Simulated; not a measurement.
# CaGeBH (built on the sites of a database entry of CaGaGeH): cost and accuracy of phonon frequencies, part 3 of 4

Wanted: the same phonon run on CaGeBH (built on the sites of a database entry of CaGaGeH) at several levels of theory.

DFT PBEsol, scalar-relativistic, plane waves, PAW (the session's first sound run).

So far, highest optical mode at the zone centre (no LO-TO term) (cm⁻¹): step 5 (phonons at this level, cutoff 420 eV, k-mesh 9×9×8, PBEsol, PAW) 1942; step 7 (LDA, PAW, cell volume -3.6 %) 1968.

The structure was built from a prototype and need not be the compound's stable phase.

In doubt: the program warns that the response may not be converged on this k-mesh (steps 9, 11, 15), which bears on the force constants and all frequencies.

### 9. Phonons at this level, cutoff 420 eV, k-mesh 9×9×8 (run 3)

Level of this step: DFT PBE, scalar-relativistic, plane waves, PAW.

Phonons at this level's own cell.

The input, input.yaml:

```yaml
crystal:
  lattice:
    - [3.6950756794, 2.6715e-06, 0.0]
    - [-1.8475401532, 3.2000280715, 0.0]
    - [0.0, 0.0, 4.591906495]
  atoms:
    - { symbol: Ca, position: [0.3333333333, 0.6666666667, -0.0183449016] }
    - { symbol: B, position: [0.0, 0.0, 0.5986096631] }
    - { symbol: Ge, position: [0.6666666667, 0.3333333333, 0.4631338973] }
    - { symbol: H, position: [0.0, 0.0, 0.8754013413] }
kpoints:
  mp_grid: { grid: [9, 9, 8] }
hamiltonian:
  xc: pbe
scf:
  occupations: { method: fixed }
output:
  eigenvalues: true
phonons:
  method: dfpt
  dielectric: true
  rigid_motions: translations
```

Launch:

```bash
dft run input.yaml --threads 8 --pin off --max-ram 14336MiB --backend cpu --events-out ev --progress --plain --runs-dir out
```

Numbers of over 12 decimals in the logs are rounded to 6 here.

What it wrote:

```text
[...]
Crystal: 4 atoms, lattice volume = 54.296 Å³
Basis set: ecut = 420 eV, 1059 PW (Γ), exchange–correlation on 50×50×64 points (8 copies of the dense FFT grid, shifted against one another)
Bands: 18, of which v1, the nominal top of the filled ones, is band 14 counted from 1 (13 counted from 0)
Symmetry: 6 space group operations
k-points: 185 of 648 (irreducible under 2 space group operations, time reversal used)
[...]
optical modes at Γ + LO–TO along q̂ = [1.0000, 0.0000, 0.0000]:
      ω (cm⁻¹)  modes    IR ((D/Å)²/amu)
[...]
optical modes at Γ + LO–TO along q̂ = [0.0000, 1.0000, 0.0000]:
      ω (cm⁻¹)  modes    IR ((D/Å)²/amu)
[...]
optical modes at Γ + LO–TO along q̂ = [0.0000, 0.0000, 1.0000]:
      ω (cm⁻¹)  modes    IR ((D/Å)²/amu)
[...]
411.28      1             3.1282
        509.67      2             5.1831
       1089.87      2            33.7219
       2002.40      1            50.5511
[key lines of the parts left out:]
SCF converged after 9 iterations
Free energy (F): -6284.837657 eV
Fermi energy:    9.196917 eV
```

It took 44 s on 8 threads of Arm Neoverse V2, shared host; peak memory 1.3 GiB; 5.4 min of CPU time.

The highest optical mode at the zone centre (no LO-TO term) is 1957.2 cm⁻¹, +15.3 cm⁻¹ against the base run, at a volume +4.3 % from the base. Acoustic zeros apart, the lowest mode solved is real, 187 cm⁻¹.

The log warns of the k mesh: “the force constants stand on the 9×9×8 k-mesh, whose period is 11.21 times the interband length at k = (0.0000, 0.0000, -0.5000), direct gap 2.308 eV, under 14: take them and everything formed from them as unconverged”.

### 10. Relaxation at the next level, cutoff 250 eV, k-mesh 9×9×8

This rung keeps the level and lowers the cutoff, to see what a cheap basis costs in accuracy. The cell is relaxed at this level first, starting from the base cell; the level goes from PBEsol, PAW to PBEsol, PAW, 250 eV, with a cutoff of 250 eV.

This step: DFT PBEsol, scalar-relativistic, plane waves, PAW.

The input, input.yaml:

```yaml
crystal:
  lattice:
    - [3.6570500959, 2.644e-06, 0.0]
    - [-1.8285273377, 3.1670969639, 0.0]
    - [0.0, 0.0, 4.4953398932]
  atoms:
    - { symbol: Ca, position: [0.3333333333, 0.6666666667, -0.0175008999] }
    - { symbol: B, position: [0.0, 0.0, 0.5951904029] }
    - { symbol: Ge, position: [0.6666666667, 0.3333333333, 0.4618869984] }
    - { symbol: H, position: [0.0, 0.0, 0.8792234987] }
kpoints:
  mp_grid: { grid: [9, 9, 8] }
hamiltonian:
  xc: pbesol
scf:
  occupations: { method: fixed }
output:
  forces: true
  stress: true
  eigenvalues: true
basis:
  ecutwfc: 250.0
relax:
  adjacent_minimum: "off"
  f_tol: 0.001
  max_steps: 60
  cell: { stress_tol: 0.01 }
```

What it wrote:

```text
Warning: basis.ecutwfc = 250 eV is below the records' recommended 420 eV, and the density's cutoff is lower with it unless basis.ecutrho_ratio is high enough to keep the records' density cutoff: compare with a run at a higher cutoff
[...]
Crystal: 4 atoms, lattice volume = 52.066 Å³
[...]
cell:  # Å, volume = 51.8985 Å³
    - [3.658513, 2.6450453552493334e-6, 2.4469531655146675e-19]
    - [-1.829259, 3.168364, -1.2234778084324608e-18]
    - [3.007868970089663e-19, -1.562930214342872e-18, 4.477286]
  atoms:
    - { symbol: Ca, position: [0.333333, 0.666667, -0.016486] }
    - { symbol: B, position: [0, -2.727803143046909e-19, 0.593192] }
    - { symbol: Ge, position: [0.666667, 0.333333, 0.461149] }
    - { symbol: H, position: [0, 2.351045953977958e-19, 0.880946] }
[key lines of the parts left out:]
SCF converged after 5 iterations
Free energy (F): -6215.335705 eV
Fermi energy:    9.833289 eV
P = ⅓ Tr σ = -0.0040 GPa (-0.040 kbar)
```

It took 21 s on 8 threads; peak memory 0.41 GiB; 2.2 min of CPU time.

The steps of the relaxation (22 of 35):

```tsv
step	energy less that of the first step (eV)	largest force component (eV/Å)	pressure (GPa)	volume (Å³)
1	0.0000	0.1726	0.03	52.07
3	-0.0069	0.0776	0.03	52.04
4	-0.0109	0.0334	0.09	52.02
6	-0.0079	0.0021	0.01	52.03
7	-0.0075	0.0006	0.00	52.03
9	-0.0076	0.0007	-0.06	52.00
11	-0.0111	0.0003	0.00	51.98
12*	0.0019	0.0015	-0.08	51.98
14	-0.0045	0.0030	0.00	51.95
16*	0.0014	0.0017	-0.05	51.95
17	-0.0021	0.0004	-0.01	51.94
19	-0.0018	0.0004	0.00	51.92
20*	0.0011	0.0005	-0.02	51.92
22*	0.0024	0.0003	-0.01	51.91
24*	0.0008	0.0002	-0.01	51.91
25	-0.0001	0.0003	0.01	51.90
27	0.0003	0.0002	-0.01	51.90
29	0.0023	0.0294	0.01	51.90
30	0.0021	0.0000	0.00	51.90
32	0.0019	0.0001	0.00	51.90
33*	0.0019	0.0001	0.00	51.90
35*	0.0017	0.0001	0.00	51.90
```

Relaxation steps marked * repeat the geometry before them on a plane-wave basis chosen anew for their cell, so energy and pressure can jump there. Other such steps can lie between the rows shown. Relaxation steps 2, 14, 29 were tried and not accepted.

The run keeps the 6 symmetry operations that it works with, so distortions that break them were not tested.

```tsv
conventional cell, symmetrised	before	after	change
a (Å)	3.657	3.659	+0.0 %
b (Å)	3.657	3.659	+0.0 %
c (Å)	4.495	4.477	-0.4 %
volume (Å³/atom)	13.02	12.97	-0.3 %
```

The volume is 12.97 Å³/atom, -0.3 % against the base level.

The cell shrank by 0.3 % in volume. The energy rose by 0.002 eV over the steps, and the largest move was 0.01 Å (B2).

### 11. Phonons at this level, cutoff 250 eV, k-mesh 9×9×8

Phonons at this level's own cell.

The input, input.yaml:

```yaml
crystal:
  lattice:
    - [3.65851289, 2.645e-06, 0.0]
    - [-1.8292587357, 3.1683637803, 0.0]
    - [0.0, 0.0, 4.4772863447]
  atoms:
    - { symbol: Ca, position: [0.3333333333, 0.6666666667, -0.0164863957] }
    - { symbol: B, position: [0.0, 0.0, 0.5931915942] }
    - { symbol: Ge, position: [0.6666666667, 0.3333333333, 0.4611485645] }
    - { symbol: H, position: [0.0, 0.0, 0.8809462371] }
kpoints:
  mp_grid: { grid: [9, 9, 8] }
hamiltonian:
  xc: pbesol
scf:
  occupations: { method: fixed }
output:
  eigenvalues: true
basis:
  ecutwfc: 250.0
phonons:
  method: dfpt
  dielectric: true
  rigid_motions: translations
```

What it wrote:

```text
[...]
Crystal: 4 atoms, lattice volume = 51.898 Å³
Basis set: ecut = 250 eV, 479 PW (Γ), exchange–correlation on 40×40×48 points (8 copies of the dense FFT grid, shifted against one another)
Bands: 18, of which v1, the nominal top of the filled ones, is band 14 counted from 1 (13 counted from 0)
Symmetry: 6 space group operations
[...]
optical modes at Γ + LO–TO along q̂ = [1.0000, 0.0000, 0.0000]:
      ω (cm⁻¹)  modes    IR ((D/Å)²/amu)
[...]
optical modes at Γ + LO–TO along q̂ = [0.0000, 1.0000, 0.0000]:
      ω (cm⁻¹)  modes    IR ((D/Å)²/amu)
[...]
optical modes at Γ + LO–TO along q̂ = [0.0000, 0.0000, 1.0000]:
      ω (cm⁻¹)  modes    IR ((D/Å)²/amu)
[...]
406.74      1             2.0713
        534.13      2             3.5686
       1116.35      2            35.4281
       1954.43      1            48.5546
[key lines of the parts left out:]
SCF converged after 9 iterations
Free energy (F): -6215.335705 eV
Fermi energy:    9.833289 eV
```

Wall time 61 s (8 threads); peak memory 1.5 GiB.

Without the LO-TO term. Patterns of degenerate modes are one choice out of their space. The modes at Γ (shares of kinetic energy by element, %):

```tsv
mode	frequency (cm⁻¹)	symmetry	Ca %	B %	Ge %	H %
1	0.0	acoustic	32	9	58	1
2	0.0	acoustic	32	9	58	1
3	0.0	acoustic	32	9	58	1
4	204.2	E	66	1	32	0
5	204.2	E	66	1	32	0
6	219.8	A1	68	4	28	0
7	398.8	A1	0	80	14	6
8	534.1	E	1	89	9	0
9	534.1	E	1	89	9	0
10	1116.3	E	1	1	0	99
11	1116.3	E	1	1	0	99
12	1910.8	A1	0	7	0	93
```

The highest optical mode at the zone centre (no LO-TO term) is 1910.8 cm⁻¹, -31.1 cm⁻¹ against the base run, at a volume -0.3 % from the base. Acoustic zeros apart, the lowest mode solved is real, 204 cm⁻¹.

The log warns of the k mesh: “the force constants stand on the 9×9×8 k-mesh, whose period is 11.26 times the interband length at k = (0.0000, 0.0000, -0.5000), direct gap 2.071 eV, under 14: take them and everything formed from them as unconverged”.

### 12. Relaxation at the next level, cutoff 500 eV, k-mesh 9×9×8

The meta-GGA r2SCAN uses the kinetic energy density and often gives cells nearer experiment than a GGA. The rVV10 kernel adds long-range dispersion to the meta-GGA, which matters where layers or molecules are weakly bound. The cell is relaxed at this level first, starting from the base cell; the level goes from PBEsol, PAW to r2SCAN+rVV10, PAW, with a cutoff of 500 eV. More than one thing changes, so a shift can't be laid on one alone.

This step: DFT r2SCAN+rVV10, scalar-relativistic, plane waves, PAW.

The input, input.yaml:

```yaml
crystal:
  lattice:
    - [3.6570500959, 2.644e-06, 0.0]
    - [-1.8285273377, 3.1670969639, 0.0]
    - [0.0, 0.0, 4.4953398932]
  atoms:
    - { symbol: Ca, position: [0.3333333333, 0.6666666667, -0.0175008999] }
    - { symbol: B, position: [0.0, 0.0, 0.5951904029] }
    - { symbol: Ge, position: [0.6666666667, 0.3333333333, 0.4618869984] }
    - { symbol: H, position: [0.0, 0.0, 0.8792234987] }
kpoints:
  mp_grid: { grid: [9, 9, 8] }
hamiltonian:
  xc: r2scan
  dispersion: rvv10
scf:
  occupations: { method: fixed }
output:
  forces: true
  stress: true
  eigenvalues: true
  write_density: true
  write_potential: true
  elf: true
  volumetric_format: npy
relax:
  adjacent_minimum: "off"
  f_tol: 0.001
  max_steps: 60
  cell: { stress_tol: 0.01 }
```

What it wrote:

```text
[...]
Crystal: 4 atoms, lattice volume = 52.066 Å³
Basis set: ecut = 500 eV, 1349 PW (Γ), exchange–correlation on 120×120×160 points (64 copies of the dense FFT grid, shifted against one another)
Bands: 18, of which v1, the nominal top of the filled ones, is band 14 counted from 1 (13 counted from 0)
Symmetry: 6 space group operations
[...]
cell:  # Å, volume = 52.9795 Å³
    - [3.672060, 2.654839903269284e-6, -9.030497208403295e-19]
    - [-1.836032, 3.180096, 4.5152531275638504e-18]
    - [-1.110056077919447e-18, 5.7680045276156196e-18, 4.536880]
  atoms:
    - { symbol: Ca, position: [0.333333, 0.666667, -0.015095] }
    - { symbol: B, position: [0, 1.6411252612032628e-19, 0.596393] }
    - { symbol: Ge, position: [0.666667, 0.333333, 0.462378] }
    - { symbol: H, position: [-1.8646673871185553e-19, -5.593999047997424e-19, 0.875124] }
[key lines of the parts left out:]
SCF converged after 6 iterations
Free energy (F): -6296.588360 eV
Fermi energy:    9.457659 eV
P = ⅓ Tr σ = 0.0018 GPa (0.018 kbar)
```

It took 21 s on 8 threads; peak memory 0.71 GiB; 2.5 min of CPU time.

Relaxation path:

```tsv
step	energy less that of the first step (eV)	largest force component (eV/Å)	pressure (GPa)	volume (Å³)
1	0.0000	0.1872	1.30	52.07
2	-0.0018	0.0992	-0.86	53.63
3	-0.0055	0.0822	-0.03	52.98
4	-0.0056	0.0628	0.08	52.97
5	-0.0057	0.0138	-0.01	52.99
6	-0.0057	0.0045	0.00	52.98
7	-0.0058	0.0004	0.00	52.98
8*	-0.0060	0.0004	0.00	52.98
```

Relaxation steps marked * repeat the geometry before them on a plane-wave basis chosen anew for their cell, so energy and pressure can jump there.

Forces are held to the 6 operations that the run works with; a distortion that breaks them can't arise in this run.

```tsv
conventional cell, symmetrised	before	after	change
a (Å)	3.657	3.672	+0.4 %
b (Å)	3.657	3.672	+0.4 %
c (Å)	4.495	4.537	+0.9 %
volume (Å³/atom)	13.02	13.24	+1.8 %
```

The atoms that moved most (Å, as changes of fractional coordinates times the final cell):

```tsv
atom	dx	dy	dz	length
H4	0.000	0.000	-0.019	0.019
Ca1	0.000	0.000	0.011	0.011
B2	0.000	0.000	0.005	0.005
```

The relaxed structure:

```xyz
4
Lattice="3.6721 0.0000 0.0000 -1.8360 3.1801 0.0000 0.0000 0.0000 4.5369" Properties=species:S:1:pos:R:3 pbc="T T T"
Ca    0.0000    2.1201   -0.0685
B     0.0000    0.0000    2.7058
Ge    1.8360    1.0600    2.0978
H     0.0000    0.0000    3.9703
```

The volume is 13.24 Å³/atom, +1.8 % against the base level.

### 13. Phonons at this level, cutoff 500 eV, k-mesh 9×9×8

Phonons at this level's own cell. They come from finite displacements.

input.yaml, the sections that differ from step 12:

```yaml
crystal:
  lattice:
    - [3.6720602873, 2.6548e-06, 0.0]
    - [-1.8360324428, 3.1800961656, 0.0]
    - [0.0, 0.0, 4.5368798079]
  atoms:
    - { symbol: Ca, position: [0.3333333333, 0.6666666667, -0.0150954136] }
    - { symbol: B, position: [0.0, 0.0, 0.596392944] }
    - { symbol: Ge, position: [0.6666666667, 0.3333333333, 0.4623779962] }
    - { symbol: H, position: [0.0, 0.0, 0.8751244734] }
output:
  eigenvalues: true
phonons:
  method: fd
  supercell: [1, 1, 1]
# kpoints, hamiltonian, scf: as in step 12
# relax: removed
```

What it wrote:

```text
[...]
Crystal: 4 atoms, lattice volume = 52.979 Å³
Basis set: ecut = 500 eV, 1373 PW (Γ), exchange–correlation on 150×150×200 points (125 copies of the dense FFT grid, shifted against one another)
Bands: 18, of which v1, the nominal top of the filled ones, is band 14 counted from 1 (13 counted from 0)
Symmetry: 6 space group operations
k-points: 81 of 648 (time reversal used)
[...]
largest difference from the sums on the solved wave vectors: F 4.22e-1 eV, S 6.80e-4 and C_V 2.58e-4 eV/K
  zero-point energy: 0.419258 eV/cell   skipped modes (ω ≤ 0): 3   left out of the sums: 4.95e-5 of the cell's modes: C_V's classical limit lies that fraction below 3 k_B per atom; for a crystal, a wire or a layer, F and S can be off by more, and a phonons.interpolated_qmesh denser along its periods is the remedy for the sampling
[key lines of the parts left out:]
SCF converged after 2 iterations
Free energy (F): -6296.588361 eV
Fermi energy:    9.457659 eV
```

Run time: 39 s. Hardware: 8 threads; peak memory 0.93 GiB.

The highest optical mode at the zone centre (no LO-TO term) is 1997.2 cm⁻¹, +55.3 cm⁻¹ against the base run, at a volume +1.8 % from the base. Acoustic zeros apart, the lowest mode solved is real, 200 cm⁻¹.

### 14. Relaxation at the next level, cutoff 500 eV, k-mesh 9×9×8 (run 2)

The meta-GGA r2SCAN uses the kinetic energy density and often gives cells nearer experiment than a GGA. The cell is relaxed at this level first, starting from the base cell; the level goes from PBEsol, PAW to r2SCAN, PAW, with a cutoff of 500 eV.

This step: DFT r2SCAN, scalar-relativistic, plane waves, PAW.

The input, input.yaml:

```yaml
crystal:
  lattice:
    - [3.6570500959, 2.644e-06, 0.0]
    - [-1.8285273377, 3.1670969639, 0.0]
    - [0.0, 0.0, 4.4953398932]
  atoms:
    - { symbol: Ca, position: [0.3333333333, 0.6666666667, -0.0175008999] }
    - { symbol: B, position: [0.0, 0.0, 0.5951904029] }
    - { symbol: Ge, position: [0.6666666667, 0.3333333333, 0.4618869984] }
    - { symbol: H, position: [0.0, 0.0, 0.8792234987] }
kpoints:
  mp_grid: { grid: [9, 9, 8] }
hamiltonian:
  xc: r2scan
scf:
  occupations: { method: fixed }
output:
  forces: true
  stress: true
  eigenvalues: true
relax:
  adjacent_minimum: "off"
  f_tol: 0.001
  max_steps: 60
  cell: { stress_tol: 0.01 }
```

What it wrote:

```text
[...]
Crystal: 4 atoms, lattice volume = 52.066 Å³
Basis set: ecut = 500 eV, 1349 PW (Γ), exchange–correlation on 108×108×144 points (64 copies of the dense FFT grid, shifted against one another)
Bands: 18, of which v1, the nominal top of the filled ones, is band 14 counted from 1 (13 counted from 0)
Symmetry: 6 space group operations
[...]
cell:  # Å, volume = 53.5160 Å³
    - [3.679248, 2.6600362499106456e-6, -1.4584139310079634e-18]
    - [-1.839626, 3.186321, 7.292076960212782e-18]
    - [-1.7927265917665088e-18, 9.315254700885878e-18, 4.564939]
  atoms:
    - { symbol: Ca, position: [0.333333, 0.666667, -0.015631] }
    - { symbol: B, position: [0, 2.739968099038148e-19, 0.597198] }
    - { symbol: Ge, position: [0.666667, 0.333333, 0.463208] }
    - { symbol: H, position: [-2.364664201639746e-19, -7.09398865673696e-19, 0.874025] }
[key lines of the parts left out:]
SCF converged after 7 iterations
Free energy (F): -6298.607386 eV
Fermi energy:    9.321780 eV
P = ⅓ Tr σ = 0.0058 GPa (0.058 kbar)
```

Elapsed: 18 s, on 8 threads; peak memory 0.62 GiB.

The volume is 13.38 Å³/atom, +2.8 % against the base level.

### 15. Phonons at this level, cutoff 500 eV, k-mesh 9×9×8 (run 2)

Phonons at this level's own cell.

The input, input.yaml:

```yaml
crystal:
  lattice:
    - [3.6792476503, 2.66e-06, 0.0]
    - [-1.8396261288, 3.1863206019, 0.0]
    - [0.0, 0.0, 4.5649385203]
  atoms:
    - { symbol: Ca, position: [0.3333333333, 0.6666666667, -0.0156311128] }
    - { symbol: B, position: [0.0, 0.0, 0.5971981255] }
    - { symbol: Ge, position: [0.6666666667, 0.3333333333, 0.4632076374] }
    - { symbol: H, position: [0.0, 0.0, 0.87402535] }
kpoints:
  mp_grid: { grid: [9, 9, 8] }
hamiltonian:
  xc: r2scan
scf:
  occupations: { method: fixed }
output:
  eigenvalues: true
phonons:
  method: dfpt
  dielectric: true
  rigid_motions: translations
```

What it wrote:

```text
[...]
Crystal: 4 atoms, lattice volume = 53.516 Å³
Basis set: ecut = 500 eV, 1385 PW (Γ), exchange–correlation on 162×162×216 points (216 copies of the dense FFT grid, shifted against one another)
Bands: 18, of which v1, the nominal top of the filled ones, is band 14 counted from 1 (13 counted from 0)
Symmetry: 6 space group operations
k-points: 185 of 648 (irreducible under 2 space group operations, time reversal used)
[...]
optical modes at Γ + LO–TO along q̂ = [1.0000, 0.0000, 0.0000]:
      ω (cm⁻¹)  modes    IR ((D/Å)²/amu)
[...]
optical modes at Γ + LO–TO along q̂ = [0.0000, 1.0000, 0.0000]:
      ω (cm⁻¹)  modes    IR ((D/Å)²/amu)
[...]
optical modes at Γ + LO–TO along q̂ = [0.0000, 0.0000, 1.0000]:
      ω (cm⁻¹)  modes    IR ((D/Å)²/amu)
[...]
435.40      1             2.8683
        527.68      2             4.2345
       1133.98      2            33.7026
       2052.79      1            53.1909
[key lines of the parts left out:]
SCF converged after 9 iterations
Free energy (F): -6298.607388 eV
Fermi energy:    9.321779 eV
```

Run time: 2.6 min. Hardware: 8 threads; peak memory 2.3 GiB.

Without the LO-TO term. Patterns of degenerate modes are one choice out of their space. The modes at Γ (shares of kinetic energy by element, %):

```tsv
mode	frequency (cm⁻¹)	symmetry	Ca %	B %	Ge %	H %
1	0.0	acoustic	32	9	58	1
2	0.0	acoustic	32	9	58	1
3	0.0	acoustic	32	9	58	1
4	195.5	E	66	1	32	0
5	195.5	E	66	1	32	0
6	213.7	A1	68	5	27	0
7	423.2	A1	0	80	15	6
8	527.7	E	1	89	9	1
9	527.7	E	1	89	9	1
10	1134.0	E	1	1	0	98
11	1134.0	E	1	1	0	98
12	1999.7	A1	0	7	0	93
```

The highest optical mode at the zone centre (no LO-TO term) is 1999.7 cm⁻¹, +57.8 cm⁻¹ against the base run, at a volume +2.8 % from the base. Acoustic zeros apart, the lowest mode solved is real, 195 cm⁻¹.

The log warns of the k mesh: “the force constants stand on the 9×9×8 k-mesh, whose period is 11.51 times the interband length at k = (0.0000, 0.0000, -0.5000), direct gap 2.530 eV, under 14: take them and everything formed from them as unconverged”.

(Continued in part 4 of 4.)

[Logs are printed without paths, hosts, clocks, repeated set-up lines and the standing remarks that a program may print on its own settings, such as how far it seeks lower states.]

[Hosts, paths, dates, database ids (printed as entryN), source tags and the programs' standing remarks are cut or masked in the printed files.]
